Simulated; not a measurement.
# Se on Al(111), fcc start, 2x2 cell: work function, bands and core levels, part 2 of 4

Wanted: core-level shifts and unfolded surface bands for Se on Al(111), fcc start, 2x2 cell.

DFT, PBE, plane-wave PAW, default files, scalar-relativistic.

So far, work function, upper face (eV): step 2 (the clean face) 4.02.

## (3) Relaxation

System of this step: Al16Se. The cell holds 17 atoms: 1 Se and 16 Al. Its edges and angles: a = 5.713 Å, b = 5.713 Å, c = 23.547 Å, α = 90.0°, β = 90.0°, γ = 60.0°. It derives from Al. How the cell was made: adsorbate; added: Se; site: fcc; coverage 0.25 monolayer; cell: 2x2; on one face. Regions: ad, 1 atom (1 Se); L1, 4 atoms (4 Al); L2, 4 atoms (4 Al); L3, 4 atoms (4 Al); rest, 4 atoms (4 Al). Vacuum lies along c.

Levels and vacuum steps follow bond lengths, so the atoms are relaxed first. 8 atoms are held to stand for the bulk. A dipole correction cancels the field between unlike faces.

Input file input.yaml:

```yaml
crystal:
  lattice:
    - [5.713422792, 0.0, 0.0]
    - [2.856711396, 4.9479692804, 0.0]
    - [0.0, 0.0, 23.5474852626]
  atoms:
    - { symbol: Se, position: [0.168855617, 0.166666667, 0.681494651] }
    - { symbol: Al, position: [0.0, 0.0, 0.615670213] }
    - { symbol: Al, position: [0.5, 0.0, 0.615670213] }
    - { symbol: Al, position: [0.0, 0.5, 0.615670213] }
    - { symbol: Al, position: [0.5, 0.5, 0.615670213] }
    - { symbol: Al, position: [0.833333333, 0.333333333, 0.516615258] }
    - { symbol: Al, position: [0.333333333, 0.333333333, 0.516615258] }
    - { symbol: Al, position: [0.833333333, 0.833333333, 0.516615258] }
    - { symbol: Al, position: [0.333333333, 0.833333333, 0.516615258] }
    - { symbol: Al, position: [0.166666667, 0.166666667, 0.417560303] }
    - { symbol: Al, position: [0.666666667, 0.166666667, 0.417560303] }
    - { symbol: Al, position: [0.166666667, 0.666666667, 0.417560303] }
    - { symbol: Al, position: [0.666666667, 0.666666667, 0.417560303] }
    - { symbol: Al, position: [0.0, 0.0, 0.318505349] }
    - { symbol: Al, position: [0.5, 0.0, 0.318505349] }
    - { symbol: Al, position: [0.0, 0.5, 0.318505349] }
    - { symbol: Al, position: [0.5, 0.5, 0.318505349] }
kpoints:
  mp_grid: { grid: [6, 6, 1] }
scf:
  occupations: { method: fermi_dirac, width: 0.05 }
  n_extra_bands: 14
hamiltonian:
  xc: pbe
  pseudopotentials: { kind: paw }
output:
  forces: true
  write_potential: true
  volumetric_format: []
efield:
  axis: 3
  dipole_correction: true
relax:
  f_tol: 0.03
  max_steps: 45
  constraints: [{ sites: [9, 10, 11, 12, 13, 14, 15, 16] }]
```

Command:

```sh
dft run input.yaml --threads 4 --pin off --max-ram 12288MiB --backend cpu --events-out ev --progress --plain --runs-dir out
```

Numbers of over 12 decimals in the logs are rounded to 6 here.

Output:

```text
[...]
Crystal: 17 atoms, lattice volume = 665.684 Å³
Basis set: ecut = 420 eV, 13099 PW (Γ), exchange–correlation on 80×80×320 points (8 copies of the dense FFT grid, shifted against one another)
Bands: 46, of which v1, the nominal top of the filled ones, is band 32 counted from 1 (31 counted from 0)
Symmetry: 1 space group operations
[...]
k-points: 20 of 36 (time reversal used)
[...]
SCF iter   1: F=—  HF=-14067.070731 eV  |F-HF|=—  |Δ(HF+E_count)|=         —  Δρ=2.07e-3  dr2=5.24e-1  ethr=1.77e-3  p=-0.076 e·Å  D=-2.06e-2 V/Å  ΔV_dip=0.49 eV  dr2_dipole=2.29e-1  V_vac-E_F(+/−)=4.41/3.93 eV  ⟨swp⟩=11.3  Hψ=5428  notcnv=0  defer=12
[...]
SCF iter   6: F=-14067.037796 eV  HF=-14067.037798 eV  |F-HF|=2.07e-6  |Δ(HF+E_count)|=   2.31e-6  Δρ=5.85e-6  dr2=2.07e-6  ethr=1.02e-8  p=0.019 e·Å  D=5.24e-3 V/Å  ΔV_dip=-0.12 eV  dr2_dipole=9.18e-7  V_vac-E_F(+/−)=3.91/4.04 eV  ⟨swp⟩=11.2  Hψ=7767  notcnv=0
SCF 1 converged in 6 iterations: F = -14067.037796 eV  dr2 = 2.07e-6
[...]
relax step   1: F+E_penalty+E_count = -14067.03779636 eV  Δ(F+E_penalty+E_count) = +0.000e0 eV  max|allowed force component| = 4.580e0 eV/Å  Δτ_max = 0.0000 Å  (6 SCF iters, dr2 threshold 2.25e-5 eV, accepted)
[...]
SCF iter   5: F=-14067.768960 eV  HF=-14067.768954 eV  |F-HF|=5.79e-6  |Δ(HF+E_count)|=   2.97e-5  Δρ=3.27e-5  dr2=9.01e-6  ethr=1.56e-7  p=-0.030 e·Å  D=-8.19e-3 V/Å  ΔV_dip=0.19 eV  dr2_dipole=4.74e-9  V_vac-E_F(+/−)=4.23/4.03 eV  ⟨swp⟩=12.2  Hψ=8733  notcnv=0
SCF 2 converged in 5 iterations: F = -14067.768960 eV  dr2 = 9.01e-6
relax step   2: F+E_penalty+E_count = -14067.76895959 eV  Δ(F+E_penalty+E_count) = -7.312e-1 eV  max|allowed force component| = 1.317e0 eV/Å  Δτ_max = 0.1946 Å  (5 SCF iters, dr2 threshold 1.00e-4 eV, accepted)
SCF iter   1: F=—  HF=-14067.874206 eV  |F-HF|=—  |Δ(HF+E_count)|=         —  Δρ=2.96e-3  dr2=1.59e-1  ethr=1.81e-3  p=-0.030 e·Å  D=-8.19e-3 V/Å  ΔV_dip=0.19 eV  dr2_dipole=1.21e-2  V_vac-E_F(+/−)=4.21/4.02 eV  ⟨swp⟩=4.3  Hψ=2789  notcnv=0  defer=32
[...]
SCF iter   5: F=-14067.844623 eV  HF=-14067.844620 eV  |F-HF|=3.04e-6  |Δ(HF+E_count)|=   1.63e-5  Δρ=3.29e-5  dr2=1.03e-5  ethr=1.56e-7  p=-0.068 e·Å  D=-1.85e-2 V/Å  ΔV_dip=0.44 eV  dr2_dipole=5.65e-7  V_vac-E_F(+/−)=4.45/4.01 eV  ⟨swp⟩=11.8  Hψ=8547  notcnv=0
SCF 3 converged in 5 iterations: F = -14067.844623 eV  dr2 = 1.03e-5
relax step   3: F+E_penalty+E_count = -14067.84462328 eV  Δ(F+E_penalty+E_count) = -7.566e-2 eV  max|allowed force component| = 2.118e-1 eV/Å  Δτ_max = 0.2000 Å  (5 SCF iters, dr2 threshold 1.00e-4 eV, accepted)
[...]
relax step   4: F+E_penalty+E_count = -14067.85899870 eV  Δ(F+E_penalty+E_count) = -1.438e-2 eV  max|allowed force component| = 4.197e-2 eV/Å  Δτ_max = 0.0550 Å  (5 SCF iters, dr2 threshold 2.80e-6 eV, accepted)
SCF iter   1: F=—  HF=-14067.859160 eV  |F-HF|=—  |Δ(HF+E_count)|=         —  Δρ=1.01e-4  dr2=1.81e-4  ethr=2.91e-6  p=-0.060 e·Å  D=-1.64e-2 V/Å  ΔV_dip=0.39 eV  dr2_dipole=2.54e-5  V_vac-E_F(+/−)=4.41/4.02 eV  ⟨swp⟩=2.0  Hψ=2007  notcnv=0  defer=50
[...]
SCF iter   4: F=-14067.859123 eV  HF=-14067.859123 eV  |F-HF|=4.93e-9  |Δ(HF+E_count)|=   1.22e-6  Δρ=2.32e-6  dr2=9.21e-8  ethr=1.56e-10  p=-0.061 e·Å  D=-1.67e-2 V/Å  ΔV_dip=0.39 eV  dr2_dipole=1.76e-8  V_vac-E_F(+/−)=4.42/4.02 eV  ⟨swp⟩=10.3  Hψ=7739  notcnv=0
SCF 5 converged in 4 iterations: F = -14067.859123 eV  dr2 = 9.21e-8
relax step   5: F+E_penalty+E_count = -14067.85912251 eV  Δ(F+E_penalty+E_count) = -1.238e-4 eV  max|allowed force component| = 2.314e-3 eV/Å  Δτ_max = 0.0072 Å  (4 SCF iters, accepted)
NSCF: frozen V_eff on 20 k-points
[...]
WARN: The output density's exchange-correlation potential varies sharply where the density is thin. Do not read a vacuum level from v_tot or v_xc, or from such a field of the output density. On a cell that repeats whose density bears no net charge and no dipole along the vacuum's axis use v_es (v_loc + v_h of the components); under efield.dipole_correction with no amplitude use v_es + v_field, which holds any externa [...]
SCF converged after 4 iterations
Free energy (F): -14067.859123 eV
[...]
Internal energy: -14067.805913 eV  (E = F + TS)
E sigma→0 (E₀):  -14067.832518 eV
Entropy (-TS):   -0.053209 eV (-3.130 meV/atom)
Fermi energy:    1.114523 eV
Dipole field:    D = -0.016757 V/Å  (p = -0.061646 e·Å, saw-weighted, corrected)
Work function:   Φ+ = 4.4171 eV   Φ− = 4.0225 eV
[...]
--- Forces (eV/Å), atoms counted from 1 ---
  atom   1  Se    -0.00012681     0.00000014     0.00231397
  atom   2  Al    -0.00040486    -0.00022272    -0.00051176
  atom   3  Al     0.00052246    -0.00031020    -0.00066369
  atom   4  Al    -0.00001702     0.00053577    -0.00058801
  atom   5  Al     0.00000888     0.00000018    -0.00151310
  atom   6  Al     0.00020308    -0.00013298     0.00052815
  atom   7  Al    -0.00026929    -0.00014186     0.00045492
  atom   8  Al     0.00001149    -0.00000065     0.00024197
  atom   9  Al    -0.00002540     0.00027414     0.00049014
  atom  10  Al     0.00002495    -0.00000061     0.21091338
  atom  11  Al     0.00001264     0.11591377    -0.03202158
  atom  12  Al     0.10040939    -0.05796433    -0.03201685
  atom  13  Al    -0.10036032    -0.05795058    -0.03202650
  atom  14  Al    -0.08155906    -0.04708710    -0.01395840
  atom  15  Al     0.08156626    -0.04709331    -0.01395374
  atom  16  Al    -0.00000178     0.09418030    -0.01395615
  atom  17  Al     0.00000216     0.00000004    -0.07362315
  max |Σ_I F_I| component: 1.10e-4 eV/Å
--- Band table (eV; the first three rows and the last of 20) ---
  k-point 0: bands = [... 28 lower, -1.0251, -0.4327, -0.4327, 0.1125, 0.7758, 1.0310, 1.1396, 1.1396, ... 10 higher]
  k-point 1: bands = [... 28 lower, -0.5945, -0.0375, -0.0338, 0.3534, 0.8023, 1.0163, 1.0257, 1.4441, ... 10 higher]
  k-point 2: bands = [... 28 lower, 0.2116, 0.4968, 0.7090, 1.2100, 1.4118, 1.4843, 1.6841, 1.9822, ... 10 higher]
  k-point 19: bands = [... 28 lower, 0.4920, 0.6034, 0.9987, 1.3957, 1.6402, 1.6882, 1.7480, 1.9976, ... 10 higher]
--- Relaxed structure (5 steps of the walk, 5 accepted, 0 SCFs on fresh bases) ---
  F+E_penalty+E_count = -14067.85912251 eV   max|allowed force component| = 2.314e-3 eV/Å
  atoms:
    - { symbol: Se, position: [0.166679, 0.166666, 0.692804] }
    - { symbol: Al, position: [-0.00758329, -0.0075914, 0.615975] }
    - { symbol: Al, position: [0.515188, -0.00759054, 0.615976] }
    - { symbol: Al, position: [-0.00758288, 0.515181, 0.615976] }
    - { symbol: Al, position: [0.500008, 0.500000, 0.608969] }
    - { symbol: Al, position: [0.838521, 0.330743, 0.516667] }
    - { symbol: Al, position: [0.330751, 0.330744, 0.516668] }
    - { symbol: Al, position: [0.833338, 0.833333, 0.511550] }
    - { symbol: Al, position: [0.330750, 0.838513, 0.516667] }
    - { symbol: Al, position: [0.166666667, 0.166666667, 0.417560303] }
    - { symbol: Al, position: [0.666667, 0.166666667, 0.417560303] }
    - { symbol: Al, position: [0.166667, 0.666666667, 0.417560303] }
    - { symbol: Al, position: [0.666667, 0.666666667, 0.417560303] }
    - { symbol: Al, position: [0.0, 0.0, 0.318505349] }
    - { symbol: Al, position: [0.5, 0.0, 0.318505349] }
    - { symbol: Al, position: [0.0, 0.5, 0.318505349] }
    - { symbol: Al, position: [0.500000, 0.5, 0.318505349] }
```

Elapsed: 51 s, on 4 threads of Arm Neoverse V2, shared host; peak memory 1.3 GiB; 3.3 min of CPU time.

Step by step:

| step | energy less that of the first step (eV) | largest force component (eV/Å) |
| --- | --- | --- |
| 1 | 0.0000 | 4.5797 |
| 2 | -0.7312 | 1.3166 |
| 3 | -0.8068 | 0.2118 |
| 4 | -0.8212 | 0.0420 |
| 5 | -0.8213 | 0.0023 |

The atoms that moved most (Å):

| atom | dx | dy | dz | length |
| --- | --- | --- | --- | --- |
| Se1 | -0.012 | 0.000 | 0.266 | 0.267 |
| Al5 | 0.000 | 0.000 | -0.158 | 0.158 |
| Al8 | 0.000 | 0.000 | -0.119 | 0.119 |
| Al3 | 0.065 | -0.038 | 0.007 | 0.075 |
| Al4 | 0.000 | 0.075 | 0.007 | 0.075 |
| Al2 | -0.065 | -0.038 | 0.007 | 0.075 |
| Al6 | 0.022 | -0.013 | 0.001 | 0.026 |
| Al9 | 0.000 | 0.026 | 0.001 | 0.026 |

Numbers from this step:

```yaml
free_energy: -14067.8591 eV
energy_at_zero_smearing: -14067.8325 eV
smearing_term_ts: 0.05321 eV
fermi_energy: 1.115 eV
symmetry_operations: 1
work_function_upper_face: 4.416 eV
work_function_lower_face: 4.024 eV
```

The relaxation ends 48 meV an atom lower, with a largest force component of 0.0023 eV/Å on the free atoms. For the work function, upper face, step 2 gave 4.02 eV; this run, with 17 atoms, gives 4.42 eV (+10 %).

## (4) Bands by layer

The main run: bands along the zone's path, each state's share in the top and middle regions, the DOS and the planar potential. The cell holds 4 small cells, so the bands are unfolded.

Input file input.yaml:

```yaml
crystal:
  lattice:
    - [5.713422792, 0.0, 0.0]
    - [2.856711396, 4.9479692804, 0.0]
    - [0.0, 0.0, 23.5474852626]
  atoms:
    - { symbol: Se, position: [0.1666788904, 0.1666662912, 0.6928041019] }
    - { symbol: Al, position: [-0.0075832904, -0.0075913975, 0.615975465] }
    - { symbol: Al, position: [0.5151878487, -0.0075905402, 0.6159764498] }
    - { symbol: Al, position: [-0.0075828779, 0.5151806452, 0.6159759708] }
    - { symbol: Al, position: [0.5000081985, 0.4999996105, 0.6089688749] }
    - { symbol: Al, position: [0.8385205858, 0.3307429661, 0.5166668482] }
    - { symbol: Al, position: [0.3307507815, 0.3307440067, 0.5166676151] }
    - { symbol: Al, position: [0.8333376897, 0.8333332712, 0.5115497381] }
    - { symbol: Al, position: [0.33075035, 0.8385125895, 0.5166672487] }
    - { symbol: Al, position: [0.166666667, 0.166666667, 0.417560303] }
    - { symbol: Al, position: [0.666666667, 0.166666667, 0.417560303] }
    - { symbol: Al, position: [0.166666667, 0.666666667, 0.417560303] }
    - { symbol: Al, position: [0.666666667, 0.666666667, 0.417560303] }
    - { symbol: Al, position: [0.0, 0.0, 0.318505349] }
    - { symbol: Al, position: [0.5, 0.0, 0.318505349] }
    - { symbol: Al, position: [0.0, 0.5, 0.318505349] }
    - { symbol: Al, position: [0.5, 0.5, 0.318505349] }
kpoints:
  mp_grid: { grid: [12, 12, 1] }
scf:
  occupations: { method: fermi_dirac, width: 0.05 }
  n_extra_bands: 19
hamiltonian:
  xc: pbe
  pseudopotentials: { kind: paw }
output:
  forces: true
  write_potential: true
  volumetric_format: []
  efg: { contact_densities: true }
  dos:
    projected:
      site_lists:
        adsorbate: [0]
        layer_1: [1, 2, 3, 4]
        layer_2: [5, 6, 7, 8]
        layer_3: [9, 10, 11, 12]
        other_layers: [13, 14, 15, 16]
    de: 0.05
    e_range: [-30, 12]
    method: { smearing: { sigma: 0.15, scheme: gaussian } }
  eigenstates:
    kpoints:
      - [0.33333333, -0.33333333, 0.0]
      - [0.25, -0.375, 0.0]
      - [0.16666667, -0.41666667, 0.0]
      - [0.08333333, -0.45833333, 0.0]
      - [0.0, 0.5, 0.0]
      - [-0.08333333, 0.45833333, 0.0]
      # [... 29 more points ...]
      - [0.25, 0.5, 0.0]
      - [0.29166667, -0.41666667, 0.0]
    e_range: [-8.0, 4.0]
    unfold:
      supercell_matrix: [[2, 0, 0], [0, 2, 0], [0, 0, 1]]
      layers:
        axis: 3
        edges: [0.148636, 0.433865, 0.433965, 0.562717, 0.562817, 0.862672]
efield:
  axis: 3
  dipole_correction: true
```

Output:

```text
Warning: the atoms were moved onto the symmetric positions of the space group found under crystal.symmetry.tolerance 1.0e-5 (fractional; no operation is sought that the atoms, as they stand in a round, miss by more than twice it, and no atom is moved by as much as it), and the run uses the moved positions. Before a round's move an operation carried an atom to 9.26e-5 Å from where it should land, the largest such dist [...]
[...]
Crystal: 17 atoms, lattice volume = 665.684 Å³
Basis set: ecut = 420 eV, 13099 PW (Γ), exchange–correlation on 80×80×320 points (8 copies of the dense FFT grid, shifted against one another)
Bands: 51, of which v1, the nominal top of the filled ones, is band 32 counted from 1 (31 counted from 0)
Symmetry: 6 space group operations
[...]
k-points: 19 of 144 (time reversal used)
[...]
SCF iter   1: F=—  HF=-14067.883264 eV  |F-HF|=—  |Δ(HF+E_count)|=         —  Δρ=1.66e-3  dr2=2.71e-1  ethr=1.77e-3  p=-0.116 e·Å  D=-3.15e-2 V/Å  ΔV_dip=0.74 eV  dr2_dipole=9.71e-2  V_vac-E_F(+/−)=4.69/3.94 eV  ⟨swp⟩=9.8  Hψ=5547  notcnv=0  defer=59
[...]
SCF iter   7: F=-14067.868045 eV  HF=-14067.868045 eV  |F-HF|=2.35e-8  |Δ(HF+E_count)|=   3.23e-7  Δρ=1.46e-6  dr2=3.62e-8  ethr=1.56e-10  p=-0.060 e·Å  D=-1.62e-2 V/Å  ΔV_dip=0.38 eV  dr2_dipole=1.32e-9  V_vac-E_F(+/−)=4.43/4.05 eV  ⟨swp⟩=33.6  Hψ=10109  notcnv=0
SCF 1 converged in 7 iterations: F = -14067.868045 eV  dr2 = 3.62e-8
[...]
efield: sawtooth ramp at fractional position 0.9557 (kept from the solve that this one continues, or follows in the run), width 0.1000; the density the first Hamiltonian is built on has a dipole p = -0.060 e·Å; the dipole correction subtracts the counter field D = -1.62e-2 V/Å, which shifts the + side's vacuum level by +0.38 eV against the − side's; the planar-averaged density in the ramp window peaks in size at 4.1e-6 e/Å³
[...]
SCF converged after 7 iterations
Free energy (F): -14067.868045 eV
[...]
Internal energy: -14067.808627 eV  (E = F + TS)
E sigma→0 (E₀):  -14067.838336 eV
Entropy (-TS):   -0.059418 eV (-3.495 meV/atom)
Fermi energy:    1.105923 eV
Dipole field:    D = -0.016205 V/Å  (p = -0.059614 e·Å, saw-weighted, corrected)
Work function:   Φ+ = 4.4314 eV   Φ− = 4.0498 eV
[...]
--- Forces (eV/Å), atoms counted from 1 ---
  atom   1  Se     0.00000000     0.00000000    -0.01048399
  atom   2  Al    -0.03320568    -0.01917131     0.03741404
  atom   3  Al     0.03320568    -0.01917131     0.03741404
  atom   4  Al     0.00000000     0.03834261     0.03741404
  atom   5  Al    -0.00000000     0.00000000     0.02828913
  atom   6  Al    -0.00914097     0.00527754     0.01934519
  atom   7  Al     0.00914097     0.00527754     0.01934519
  atom   8  Al    -0.00000000     0.00000000     0.02243076
  atom   9  Al    -0.00000000    -0.01055508     0.01934519
  atom  10  Al    -0.00000000     0.00000000     0.16428125
  atom  11  Al    -0.00000000     0.10138281    -0.02627975
  atom  12  Al     0.08780009    -0.05069141    -0.02627975
  atom  13  Al    -0.08780009    -0.05069141    -0.02627975
  atom  14  Al    -0.04382809    -0.02530416    -0.05628728
  atom  15  Al     0.04382809    -0.02530416    -0.05628728
  atom  16  Al    -0.00000000     0.05060832    -0.05628728
  atom  17  Al    -0.00000000    -0.00000000    -0.12711399
  max |Σ_I F_I| component: 2.02e-5 eV/Å
--- PAW observables at the nuclei: V_zz in 10²¹ V/m², potentials from the cell's mean, atoms counted from 1 ---
  atom   1  Se V_zz =    +3.860394   η = 0.0000   by run symmetry: allowed
            electrostatic potential = -4702.377569 V   contact ρ = 262886.615451 e/Å³
  atom   2  Al V_zz =    +0.710222   η = 0.3883   by run symmetry: allowed
            electrostatic potential = -1221.246895 V   contact ρ = 10086.425370 e/Å³
  atom   3  Al V_zz =    +0.710222   η = 0.3883   by run symmetry: allowed
            electrostatic potential = -1221.246895 V   contact ρ = 10086.425370 e/Å³
  atom   4  Al V_zz =    +0.710222   η = 0.3883   by run symmetry: allowed
            electrostatic potential = -1221.246895 V   contact ρ = 10086.425370 e/Å³
  atom   5  Al V_zz =    +1.713983   η = 0.0000   by run symmetry: allowed
            electrostatic potential = -1221.775800 V   contact ρ = 10088.075161 e/Å³
  atom   6  Al V_zz =    -0.699350   η = 0.1041   by run symmetry: allowed
            electrostatic potential = -1221.525445 V   contact ρ = 10086.332085 e/Å³
  atom   7  Al V_zz =    -0.699350   η = 0.1041   by run symmetry: allowed
            electrostatic potential = -1221.525445 V   contact ρ = 10086.332085 e/Å³
  atom   8  Al V_zz =    -0.413153   η = 0.0000   by run symmetry: allowed
            electrostatic potential = -1221.738783 V   contact ρ = 10087.568260 e/Å³
  atom   9  Al V_zz =    -0.699350   η = 0.1041   by run symmetry: allowed
            electrostatic potential = -1221.525445 V   contact ρ = 10086.332085 e/Å³
  atom  10  Al V_zz =    -0.078334   η = 0.0000   by run symmetry: allowed
            electrostatic potential = -1221.507603 V   contact ρ = 10087.115333 e/Å³
  atom  11  Al V_zz =    -0.618662   η = 0.0221   by run symmetry: allowed
            electrostatic potential = -1221.621376 V   contact ρ = 10086.873943 e/Å³
  atom  12  Al V_zz =    -0.618662   η = 0.0221   by run symmetry: allowed
            electrostatic potential = -1221.621376 V   contact ρ = 10086.873943 e/Å³
  atom  13  Al V_zz =    -0.618662   η = 0.0221   by run symmetry: allowed
            electrostatic potential = -1221.621376 V   contact ρ = 10086.873943 e/Å³
  atom  14  Al V_zz =    +1.385579   η = 0.0221   by run symmetry: allowed
            electrostatic potential = -1221.451364 V   contact ρ = 10088.708686 e/Å³
  atom  15  Al V_zz =    +1.385579   η = 0.0221   by run symmetry: allowed
            electrostatic potential = -1221.451364 V   contact ρ = 10088.708686 e/Å³
  atom  16  Al V_zz =    +1.385579   η = 0.0221   by run symmetry: allowed
            electrostatic potential = -1221.451364 V   contact ρ = 10088.708686 e/Å³
  atom  17  Al V_zz =    +1.312676   η = 0.0000   by run symmetry: allowed
            electrostatic potential = -1221.457394 V   contact ρ = 10088.657721 e/Å³
--- Band table (eV; the first three rows and the last of 19) ---
  k-point 0: bands = [... 28 lower, -1.0486, -0.4511, -0.4511, 0.0921, 0.7627, 1.0142, 1.1206, 1.1206, ... 15 higher]
  k-point 1: bands = [... 28 lower, -0.8530, -0.3430, -0.3080, 0.3098, 0.5310, 0.8412, 1.0665, 1.4169, ... 15 higher]
  k-point 2: bands = [... 28 lower, -0.6143, -0.0574, -0.0524, 0.3327, 0.7851, 0.9954, 1.0051, 1.4297, ... 15 higher]
  k-point 18: bands = [... 28 lower, 0.1343, 0.1547, 0.6172, 1.6348, 1.6426, 2.5327, 2.5700, 2.9479, ... 15 higher]
```

It took 57 s on 4 threads; peak memory 1.9 GiB; 3.7 min of CPU time.

The column dr2 measures how far the density is from self-consistency, as an energy; F and HF (Harris–Foulkes) agree once it is small.

Numbers from this step:

| Quantity | Value |
| --- | --- |
| free energy | -14067.8680 eV |
| energy at zero smearing | -14067.8383 eV |
| smearing term TS | 0.05942 eV |
| Fermi energy | 1.106 eV |
| symmetry operations | 6 |
| share of occupied states in no projected shell | 0.015 of the occupied states in the window |
| DOS at the Fermi level | 6.954 states/eV/cell |
| work function, upper face | 4.432 eV |
| work function, lower face | 4.050 eV |

[end of part 2 of 4]

[Logs are printed without paths, hosts, clocks, repeated set-up lines and the standing remarks that a program may print on its own settings, such as how far it seeks lower states.]

[Hosts, paths, dates, database ids (printed as entryN), source tags and the programs' standing remarks are cut or masked in the printed files.]

[Maps of the electrostatic potential energy from the program leave out the sawtooth potential of an applied field or a dipole correction, so their vacuum need not be flat; work functions include it.]
